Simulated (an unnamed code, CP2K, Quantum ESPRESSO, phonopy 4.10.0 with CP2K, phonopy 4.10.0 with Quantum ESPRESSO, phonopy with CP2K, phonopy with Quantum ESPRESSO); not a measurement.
## HfTe3Pb (Pm-3m): converging finite-displacement phonons

Wanted: convergence of finite-displacement phonons of HfTe3Pb (Pm-3m).

Program: Quantum ESPRESSO 7.5. Level of theory: DFT LDA, scalar-relativistic, plane waves, JTH PAW pseudopotentials (first level). Results are calculated unless marked as measured.

Report form: the programs' logs are mostly left out.

The structure was built from a prototype and need not be the compound's stable phase.

## (1) Set-up

Symmetry: Pm-3m, No. 221, cubic system. The conventional cell has a = 5.665 Å, b = 5.665 Å, c = 5.665 Å, α = 90.00°, β = 90.00°, γ = 90.00°. Nearest to Pb lie 12 Te at 4.01 Å. Nearest to Hf lie 6 Te at 2.83 Å. Te has 2 Hf at 2.83 Å nearest. Farther neighbours and most contacts between anions are not listed.

## (2) A probe with smearing

A cheap run with smearing and empty bands tells whether the crystal has a gap, which sets the smearing width and the k meshes later on.

This step: DFT LDA, scalar-relativistic, plane waves, PAW; PAW set soft_1 (unnamed code).

Contents of input.yaml:

```yaml
crystal:
  lattice:
    - [5.6648, 0.0, 0.0]
    - [0.0, 5.6648, 0.0]
    - [0.0, 0.0, 5.6648]
  atoms:
    - { symbol: Pb, position: [0.0, 0.0, 0.0] }
    - { symbol: Hf, position: [0.5, 0.5, 0.5] }
    - { symbol: Te, position: [0.5, 0.5, 0.0] }
    - { symbol: Te, position: [0.5, 0.0, 0.5] }
    - { symbol: Te, position: [0.0, 0.5, 0.5] }
kpoints:
  mp_grid: { grid: [4, 4, 4] }
hamiltonian:
  xc: lda
  pseudopotentials: { kind: paw, paw: { folder: soft_1 }, xc_functional: pbe }
scf:
  occupations: { method: gaussian, width: 0.1 }
output:
  forces: true
  stress: true
  eigenvalues: true
```

Run with:

```bash
$ dft run input.yaml --threads 4 --pin off --max-ram 9216MiB --backend cpu --events-out ev --progress --plain --runs-dir out
```

Elapsed: 2.8 s, on 4 threads of Arm Neoverse V1, shared host; peak memory 0.54 GiB; 10 s of CPU time.

Numbers from this step:

* pressure: -5.108 GPa
* volume per atom: 36.36 Å³
* gap on the k-mesh: 0 eV

No gap opens on this mesh, so smearing is kept; the start stands at -5.1 GPa.

## (3) Relaxing the cell, Quantum ESPRESSO LDA

A level has its own equilibrium cell, which is sought here; levels that aren't relaxed below take the first one's cell. Plane waves with JTH PAW potentials: the basis doesn't move with the atoms and converges with the cutoff.

This step: DFT LDA, scalar-relativistic, plane waves, JTH PAW pseudopotentials (Quantum ESPRESSO 7.5).

Contents of relax.py:

```python
import os
import numpy as np
from ase.io import read, write
from ase.calculators.espresso import Espresso, EspressoProfile
from ase.constraints import FixSymmetry
from ase.optimize import BFGS
from ase.filters import FrechetCellFilter

def calculator(label):
    return Espresso(profile=EspressoProfile(command='mpirun -n 4 pw.x -nk 4', pseudo_dir=os.path.abspath('pseudo')), directory=label,
                    pseudopotentials={'Pb': 'Pb.upf', 'Hf': 'Hf.upf', 'Te': 'Te.upf'}, kpts=(6, 6, 6),
                    input_data=dict(ecutwfc=54.0, ecutrho=270.0, occupations='smearing', smearing='fd', degauss=0.00735, conv_thr=1e-10,
                                    mixing_beta=0.7, electron_maxstep=200, tprnfor=True, tstress=True))

atoms = read('POSCAR')
atoms.set_constraint(FixSymmetry(atoms, symprec=1e-3))
atoms.calc = calculator('relax')
opt = BFGS(FrechetCellFilter(atoms), trajectory='relax.traj')
if not opt.run(fmax=0.002, steps=80):
    raise RuntimeError('relaxation not converged')
print('cell', atoms.cell.cellpar().round(4), 'volume per atom', round(atoms.get_volume() / len(atoms), 4))
```

Contents of POSCAR:

```
Pb Hf Te
 1.0000000000000000
     5.6647999999999996    0.0000000000000000    0.0000000000000000
     0.0000000000000000    5.6647999999999996    0.0000000000000000
     0.0000000000000000    0.0000000000000000    5.6647999999999996
 Pb  Hf  Te 
   1   1   3
Direct
  0.0000000000000000  0.0000000000000000  0.0000000000000000
  0.5000000000000000  0.5000000000000000  0.5000000000000000
  0.5000000000000000  0.5000000000000000  0.0000000000000000
  0.5000000000000000  0.0000000000000000  0.5000000000000000
  0.0000000000000000  0.5000000000000000  0.5000000000000000
```

Run with:

```bash
$ python relax.py
```

Hardware: 4 MPI ranks.

Relaxation path:

| step | energy less that of the first step (eV) | volume (Å³) |
| --- | --- | --- |
| 1 | 0.0000 | 181.78 |
| 2 | -0.0534 | 180.00 |
| 3 | -0.3211 | 159.83 |
| 4 | -0.3295 | 162.64 |
| 5 | -0.3294 | 162.32 |

| conventional cell, symmetrised | before | after | change |
| --- | --- | --- | --- |
| a (Å) | 5.665 | 5.455 | -3.7 % |
| b (Å) | 5.665 | 5.455 | -3.7 % |
| c (Å) | 5.665 | 5.455 | -3.7 % |
| volume (Å³/atom) | 36.36 | 32.46 | -10.7 % |

The relaxed structure:

```cif
data_structure
_symmetry_space_group_name_H-M 'P 1'
_symmetry_Int_Tables_number 1
_cell_length_a 5.4549
_cell_length_b 5.4549
_cell_length_c 5.4549
_cell_angle_alpha 90.000
_cell_angle_beta 90.000
_cell_angle_gamma 90.000
_cell_volume 162.32
loop_
_atom_site_label
_atom_site_type_symbol
_atom_site_fract_x
_atom_site_fract_y
_atom_site_fract_z
_atom_site_occupancy
Pb1 Pb 0.00000 0.00000 0.00000 1
Hf2 Hf 0.50000 0.50000 0.50000 1
Te3 Te 0.50000 0.50000 0.00000 1
Te4 Te 0.50000 0.00000 0.50000 1
Te5 Te 0.00000 0.50000 0.50000 1
```

Worked out from the results:

* volume per atom: 32.46 Å³

The cutoff is raised for this step, since the stress converges more slowly than the forces and a low one would shrink the cell.

## (4) Forces on displaced atoms, Quantum ESPRESSO LDA (own cell)

At the zone centre all cells move alike, so single atoms of the unit cell are moved, by 0.02 Å along the few directions that symmetry leaves unlike. A plane-wave run of another program serves as the yardstick of the series.

Contents of forces.py:

```python
import os
import numpy as np
from ase.io import read, write
from ase.calculators.espresso import Espresso, EspressoProfile
from glob import glob

def calculator(label):
    return Espresso(profile=EspressoProfile(command='mpirun -n 4 pw.x -nk 4', pseudo_dir=os.path.abspath('pseudo')), directory=label,
                    pseudopotentials={'Pb': 'Pb.upf', 'Hf': 'Hf.upf', 'Te': 'Te.upf'}, kpts=(6, 6, 6),
                    input_data=dict(ecutwfc=40.0, ecutrho=200.0, occupations='smearing', smearing='fd', degauss=0.00735, conv_thr=1e-10,
                                    mixing_beta=0.7, electron_maxstep=200, tprnfor=True, tstress=False))

forces = []
for name in sorted(glob('POSCAR-*')):
    atoms = read(name, format='vasp')
    atoms.calc = calculator(name.replace('POSCAR', 'disp'))
    forces.append(atoms.get_forces())
    print(name, 'energy', round(atoms.get_potential_energy(), 6), 'eV  largest force', round(float(abs(forces[-1]).max()), 5), 'eV/A', flush=True)
np.save('forces.npy', np.array(forces))
```

Contents of POSCAR:

```
Pb Hf Te
 1.0000000000000000
     5.4549397000000024    0.0000000000000000    0.0000000000000000
     0.0000000000000000    5.4549397000000024    0.0000000000000000
     0.0000000000000000    0.0000000000000000    5.4549397000000024
 Pb  Hf  Te 
   1   1   3
Direct
  0.0000000000000000  0.0000000000000000  0.0000000000000000
  0.4999999999999999  0.4999999999999999  0.4999999999999999
  0.4999999999999999  0.4999999999999999  0.0000000000000000
  0.4999999999999999  0.0000000000000000  0.4999999999999999
  0.0000000000000000  0.4999999999999999  0.4999999999999999
```

Contents of displace.py:

```python
import phonopy
from phonopy.interface.calculator import read_crystal_structure, write_supercells_with_displacements

cell, info = read_crystal_structure('POSCAR', interface_mode='vasp')
ph = phonopy.Phonopy(cell, supercell_matrix=[1, 1, 1], primitive_matrix='P')
ph.generate_displacements(distance=0.02)
write_supercells_with_displacements('vasp', ph.supercell, ph.supercells_with_displacements)
ph.save('phonopy_disp.yaml')
print(len(ph.supercells_with_displacements), 'displaced supercells of', len(ph.supercell), 'atoms')
```

Run with:

```bash
$ python displace.py
$ python forces.py
```

Hardware: 4 MPI ranks.

The largest force components lie between 0.048 and 0.20 eV/Å. The forces are taken at 40 Ry, well under the cutoff of the relaxation, so they carry a larger basis error.

## (5) Force constants by phonopy, Quantum ESPRESSO LDA (own cell)

Forces over shifts give the constants, symmetry fills in the rest, and the drift of the forces is removed so that the acoustic modes vanish at Γ.

Contents of phonons.py:

```python
import numpy as np
import phonopy

ph = phonopy.load('phonopy_disp.yaml', produce_fc=False, is_nac=False)
f = np.load('forces.npy')
ph.forces = f - f.mean(axis=1, keepdims=True)
ph.produce_force_constants()
ph.symmetrize_force_constants()
ph.run_qpoints([[0, 0, 0]])
print('THz', np.round(ph.qpoints.frequencies[0], 3))
ph.set_irreps([0, 0, 0], degeneracy_tolerance=0.05)
ph.show_irreps()
```

Run with:

```bash
$ python phonons.py
```

Worked out from the results:

* highest optical zone-centre mode (no LO-TO term): 202.0 cm⁻¹
* lowest optical zone-centre mode: -75.55 cm⁻¹

No LO-TO term; unit eigenvectors of the mass-weighted matrix. Modes at Γ, with each element's share of the kinetic energy (negative means imaginary):

| mode | frequency (cm⁻¹) | symmetry | Pb % | Hf % | Te % |
| --- | --- | --- | --- | --- | --- |
| 1 | -75.5 | T1u | 51 | 1 | 48 |
| 2 | -75.5 | T1u | 51 | 1 | 48 |
| 3 | -75.5 | T1u | 51 | 1 | 48 |
| 4 | -66.8 | T2u | 0 | 0 | 100 |
| 5 | -66.8 | T2u | 0 | 0 | 100 |
| 6 | -66.8 | T2u | 0 | 0 | 100 |
| 7 | -31.8 | T1u | 22 | 50 | 28 |
| 8 | -31.8 | T1u | 22 | 50 | 28 |
| 9 | -31.8 | T1u | 22 | 50 | 28 |
| 10 | 0.0 | T1u | 27 | 23 | 50 |
| 11 | 0.0 | T1u | 27 | 23 | 50 |
| 12 | 0.0 | T1u | 27 | 23 | 50 |
| 13 | 202.0 | T1u | 0 | 26 | 74 |
| 14 | 202.0 | T1u | 0 | 26 | 74 |
| 15 | 202.0 | T1u | 0 | 26 | 74 |

Displacements in mode 2 (-75.5 cm⁻¹), the largest set to 1:
```
Pb1  0.10  1.00 -0.95
Hf2  0.02  0.16 -0.16
Te3 -0.08 -0.86  0.12
Te4 -0.08 -0.12  0.82
Te5 -0.01 -0.86  0.82
```

Displacements in mode 15 (202.0 cm⁻¹), the largest set to 1:
```
Pb1  0.00  0.00  0.00
Hf2  0.00  0.01 -0.51
Te3  0.00  0.00  1.00
Te4  0.00 -0.02 -0.14
Te5  0.00  0.00 -0.14
```

The lowest optical mode at Γ is imaginary, 76i cm⁻¹.

## (6) Forces on displaced atoms, shift 0.02 Å

A small shift can drown in the noise of the forces and a large one picks up anharmonic terms, so the shift is scanned. Gaussian orbitals (DZVP-MOLOPT-SR-GTH) carry the states and a plane-wave grid the density; both limit the forces.

This step: DFT LDA, Gaussian and plane waves, DZVP-MOLOPT-SR-GTH basis, GTH pseudopotentials (CP2K 2026.2).

Contents of forces.py:

```python
import os
import numpy as np
from ase.io import read, write
from ase.units import Rydberg
from ase.calculators.cp2k import CP2K
from glob import glob

INP = '''&FORCE_EVAL
 &DFT
  &XC
   &XC_FUNCTIONAL PADE
   &END
  &END
  &MGRID
   REL_CUTOFF 60
  &END
  &QS
   EPS_DEFAULT 1E-12
  &END
  &KPOINTS
   SCHEME MONKHORST-PACK 8 8 8
   GAMMA_CENTERED T
  &END
  &SCF
   EPS_SCF 2E-8
   SCF_GUESS ATOMIC
   ADDED_MOS 10
   &DIAGONALIZATION
   &END
   &MIXING
    METHOD BROYDEN_MIXING
    ALPHA 0.2
    NBUFFER 10
   &END
   &SMEAR
    METHOD FERMI_DIRAC
    ELECTRONIC_TEMPERATURE 1160
   &END
  &END
 &END
&END'''

def calculator(label):
    return CP2K(command='mpirun -n 4 cp2k.psmp -s', label=label, xc=None, basis_set='DZVP-MOLOPT-SR-GTH', basis_set_file='BASIS_MOLOPT',
                potential_file='GTH_POTENTIALS', pseudo_potential='GTH-PADE', cutoff=800 * Rydberg, max_scf=200,
                stress_tensor=False, print_level='MEDIUM', inp=INP)

forces = []
for name in sorted(glob('POSCAR-*')):
    atoms = read(name, format='vasp')
    atoms.calc = calculator(name.replace('POSCAR', 'disp'))
    forces.append(atoms.get_forces())
    print(name, 'energy', round(atoms.get_potential_energy(), 6), 'eV  largest force', round(float(abs(forces[-1]).max()), 5), 'eV/A', flush=True)
    atoms.calc.close()
np.save('forces.npy', np.array(forces))
```

POSCAR is that of step 4.

displace.py is that of step 4.

Run with:

```bash
$ python displace.py
$ python forces.py
```

The largest force components lie between 0.045 and 0.19 eV/Å.

## (7) Force constants by phonopy, shift 0.02 Å

phonons.py is that of step 5.

Run with:

```bash
$ python phonons.py
```

The highest optical mode goes from 202.0 cm⁻¹ in the first run to 199.8 cm⁻¹ in the same cell.

## (8) Side by side: Quantum ESPRESSO LDA JTH PAW 40 (own cell) and CP2K LDA DZVP-MOLOPT-SR-GTH 800, shift 0.02 A

Both runs label their modes, so like is set beside like.

Worked out from the results:

```yaml
root_mean_square_difference: 24.92 cm⁻¹
largest_difference: 49.29 cm⁻¹
```

Optical modes, paired by symmetry label. Frequencies side by side, by row:

| q (reciprocal lattice) | mode | Quantum ESPRESSO LDA JTH PAW 40 (own cell) (cm⁻¹) | CP2K LDA DZVP-MOLOPT-SR-GTH 800, shift 0.02 A (cm⁻¹) |
| --- | --- | --- | --- |
| 0 0 0 | 1 | -75.55 | -70.51 |
| 0 0 0 | 2 | -75.55 | -70.51 |
| 0 0 0 | 3 | -75.55 | -70.51 |
| 0 0 0 | 4 | -66.75 | -61.86 |
| 0 0 0 | 5 | -66.75 | -61.86 |
| 0 0 0 | 6 | -66.75 | -61.86 |
| 0 0 0 | 7 | -31.82 | 17.47 |
| 0 0 0 | 8 | -31.82 | 17.47 |
| 0 0 0 | 9 | -31.82 | 17.47 |
| 0 0 0 | 13 | 202 | 199.8 |
| 0 0 0 | 14 | 202 | 199.8 |
| 0 0 0 | 15 | 202 | 199.8 |

The largest difference on the solved modes is 49.3 cm⁻¹, 24 % of the first level's highest frequency, on a mode that goes from 32i to 17 cm⁻¹.

## (9) Forces on displaced atoms, shift 0.001 Å

forces.py is that of step 6.

POSCAR is that of step 6.

displace.py: that of step 6 with these lines changed.

```diff
@@ -5,3 +5,3 @@
 ph = phonopy.Phonopy(cell, supercell_matrix=[1, 1, 1], primitive_matrix='P')
-ph.generate_displacements(distance=0.02)
+ph.generate_displacements(distance=0.001)
 write_supercells_with_displacements('vasp', ph.supercell, ph.supercells_with_displacements)
```

Run with:

```bash
$ python displace.py
$ python forces.py
```

The largest force components lie between 0.0023 and 0.0095 eV/Å; forces this small want a tight SCF.

## (10) From forces to phonons, shift 0.001 Å

phonons.py is that of step 7.

Run with:

```bash
$ python phonons.py
```

The highest optical mode goes from 202.0 cm⁻¹ in the first run to 199.7 cm⁻¹ in the same cell.

## (11) The two compared: Quantum ESPRESSO LDA JTH PAW 40 (own cell) and CP2K LDA DZVP-MOLOPT-SR-GTH 800, shift 0.001 A

Worked out from the results:

```yaml
root_mean_square_difference: 25.11 cm⁻¹
largest_difference: 49.67 cm⁻¹
```

Optical modes, paired by symmetry label. Frequencies side by side, by row:

| q (reciprocal lattice) | mode | Quantum ESPRESSO LDA JTH PAW 40 (own cell) (cm⁻¹) | CP2K LDA DZVP-MOLOPT-SR-GTH 800, shift 0.001 A (cm⁻¹) |
| --- | --- | --- | --- |
| 0 0 0 | 1 | -75.55 | -70.51 |
| 0 0 0 | 2 | -75.55 | -70.51 |
| 0 0 0 | 3 | -75.55 | -70.51 |
| 0 0 0 | 4 | -66.75 | -61.86 |
| 0 0 0 | 5 | -66.75 | -61.86 |
| 0 0 0 | 6 | -66.75 | -61.86 |
| 0 0 0 | 7 | -31.82 | 17.85 |
| 0 0 0 | 8 | -31.82 | 17.85 |
| 0 0 0 | 9 | -31.82 | 17.85 |
| 0 0 0 | 13 | 202 | 199.7 |
| 0 0 0 | 14 | 202 | 199.7 |
| 0 0 0 | 15 | 202 | 199.7 |

The largest difference on the solved modes is 49.7 cm⁻¹, 25 % of the first level's highest frequency, on a mode that goes from 32i to 18 cm⁻¹.

## (12) Displaced cells, shift 0.005 Å

forces.py is that of step 9.

POSCAR is that of step 9.

displace.py: that of step 9 with these lines changed.

```diff
@@ -5,3 +5,3 @@
 ph = phonopy.Phonopy(cell, supercell_matrix=[1, 1, 1], primitive_matrix='P')
-ph.generate_displacements(distance=0.001)
+ph.generate_displacements(distance=0.005)
 write_supercells_with_displacements('vasp', ph.supercell, ph.supercells_with_displacements)
```

Run with:

```bash
$ python displace.py
$ python forces.py
```

The largest force components lie between 0.011 and 0.047 eV/Å.

## (13) From forces to phonons, shift 0.005 Å

phonons.py is that of step 10.

Run with:

```bash
$ python phonons.py
```

The highest optical mode goes from 202.0 cm⁻¹ in the first run to 199.7 cm⁻¹ in the same cell.

## (14) Side by side: Quantum ESPRESSO LDA JTH PAW 40 (own cell) and CP2K LDA DZVP-MOLOPT-SR-GTH 800, shift 0.005 A

Worked out from the results:

```
root-mean-square difference : 25.09 cm⁻¹
largest difference          : 49.64 cm⁻¹
```

Optical modes, paired by symmetry label. Frequencies side by side, by row:

| q (reciprocal lattice) | mode | Quantum ESPRESSO LDA JTH PAW 40 (own cell) (cm⁻¹) | CP2K LDA DZVP-MOLOPT-SR-GTH 800, shift 0.005 A (cm⁻¹) |
| --- | --- | --- | --- |
| 0 0 0 | 1 | -75.55 | -70.51 |
| 0 0 0 | 2 | -75.55 | -70.51 |
| 0 0 0 | 3 | -75.55 | -70.51 |
| 0 0 0 | 4 | -66.75 | -61.86 |
| 0 0 0 | 5 | -66.75 | -61.86 |
| 0 0 0 | 6 | -66.75 | -61.86 |
| 0 0 0 | 7 | -31.82 | 17.82 |
| 0 0 0 | 8 | -31.82 | 17.82 |
| 0 0 0 | 9 | -31.82 | 17.82 |
| 0 0 0 | 13 | 202 | 199.7 |
| 0 0 0 | 14 | 202 | 199.7 |
| 0 0 0 | 15 | 202 | 199.7 |

The largest difference on the solved modes is 49.6 cm⁻¹, 25 % of the first level's highest frequency, on a mode that goes from 32i to 18 cm⁻¹.

## (15) Displaced cells, shift 0.05 Å

forces.py is that of step 12.

POSCAR is that of step 12.

displace.py: that of step 12 with these lines changed.

```diff
@@ -5,3 +5,3 @@
 ph = phonopy.Phonopy(cell, supercell_matrix=[1, 1, 1], primitive_matrix='P')
-ph.generate_displacements(distance=0.005)
+ph.generate_displacements(distance=0.05)
 write_supercells_with_displacements('vasp', ph.supercell, ph.supercells_with_displacements)
```

Run with:

```bash
$ python displace.py
$ python forces.py
```

The largest force components lie between 0.11 and 0.48 eV/Å.

## (16) From forces to phonons, shift 0.05 Å

phonons.py is that of step 13.

Run with:

```bash
$ python phonons.py
```

The highest optical mode goes from 202.0 cm⁻¹ in the first run to 199.9 cm⁻¹ in the same cell.

## (17) The two compared: Quantum ESPRESSO LDA JTH PAW 40 (own cell) and CP2K LDA DZVP-MOLOPT-SR-GTH 800, shift 0.05 A

Worked out from the results:

| Quantity | Value |
| --- | --- |
| root-mean-square difference | 23.87 cm⁻¹ |
| largest difference | 47.17 cm⁻¹ |

Optical modes, paired by symmetry label. Frequencies side by side, by row:

| q (reciprocal lattice) | mode | Quantum ESPRESSO LDA JTH PAW 40 (own cell) (cm⁻¹) | CP2K LDA DZVP-MOLOPT-SR-GTH 800, shift 0.05 A (cm⁻¹) |
| --- | --- | --- | --- |
| 0 0 0 | 1 | -75.55 | -70.53 |
| 0 0 0 | 2 | -75.55 | -70.53 |
| 0 0 0 | 3 | -75.55 | -70.53 |
| 0 0 0 | 4 | -66.75 | -61.87 |
| 0 0 0 | 5 | -66.75 | -61.87 |
| 0 0 0 | 6 | -66.75 | -61.87 |
| 0 0 0 | 7 | -31.82 | 15.35 |
| 0 0 0 | 8 | -31.82 | 15.35 |
| 0 0 0 | 9 | -31.82 | 15.35 |
| 0 0 0 | 13 | 202 | 199.9 |
| 0 0 0 | 14 | 202 | 199.9 |
| 0 0 0 | 15 | 202 | 199.9 |

The largest difference on the solved modes is 47.2 cm⁻¹, 23 % of the first level's highest frequency, on a mode that goes from 32i to 15 cm⁻¹.

## (18) Forces on displaced atoms, shift 0.1 Å

forces.py is that of step 15.

POSCAR is that of step 15.

displace.py: that of step 15 with these lines changed.

```diff
@@ -5,3 +5,3 @@
 ph = phonopy.Phonopy(cell, supercell_matrix=[1, 1, 1], primitive_matrix='P')
-ph.generate_displacements(distance=0.05)
+ph.generate_displacements(distance=0.1)
 write_supercells_with_displacements('vasp', ph.supercell, ph.supercells_with_displacements)
```

Run with:

```bash
$ python displace.py
$ python forces.py
```

The largest force components lie between 0.22 and 0.96 eV/Å.

## (19) Force constants by phonopy, shift 0.1 Å

phonons.py is that of step 16.

Run with:

```bash
$ python phonons.py
```

The highest optical mode goes from 202.0 cm⁻¹ in the first run to 200.7 cm⁻¹ in the same cell.

## (20) The two compared: Quantum ESPRESSO LDA JTH PAW 40 (own cell) and CP2K LDA DZVP-MOLOPT-SR-GTH 800, shift 0.1 A

Worked out from the results:

```
root-mean-square difference : 19.26 cm⁻¹
largest difference          : 37.87 cm⁻¹
```

Optical modes, paired by symmetry label. Frequencies side by side, by row:

| q (reciprocal lattice) | mode | Quantum ESPRESSO LDA JTH PAW 40 (own cell) (cm⁻¹) | CP2K LDA DZVP-MOLOPT-SR-GTH 800, shift 0.1 A (cm⁻¹) |
| --- | --- | --- | --- |
| 0 0 0 | 1 | -75.55 | -70.58 |
| 0 0 0 | 2 | -75.55 | -70.58 |
| 0 0 0 | 3 | -75.55 | -70.58 |
| 0 0 0 | 4 | -66.75 | -61.94 |
| 0 0 0 | 5 | -66.75 | -61.94 |
| 0 0 0 | 6 | -66.75 | -61.94 |
| 0 0 0 | 7 | -31.82 | 6.05 |
| 0 0 0 | 8 | -31.82 | 6.05 |
| 0 0 0 | 9 | -31.82 | 6.05 |
| 0 0 0 | 13 | 202 | 200.7 |
| 0 0 0 | 14 | 202 | 200.7 |
| 0 0 0 | 15 | 202 | 200.7 |

The largest difference on the solved modes is 37.9 cm⁻¹, 19 % of the first level's highest frequency, on a mode that goes from 32i to 6 cm⁻¹.

(Part 1 of 2 ends here.)

[Host names and launcher messages were left out of these logs when they were recorded.]

[Logs are printed without paths, hosts, clocks, repeated set-up lines and the standing remarks that a program may print on its own settings, such as how far it seeks lower states.]

[Hosts, paths, dates, database ids (printed as entryN), source tags and the programs' standing remarks are cut or masked in the printed files.]
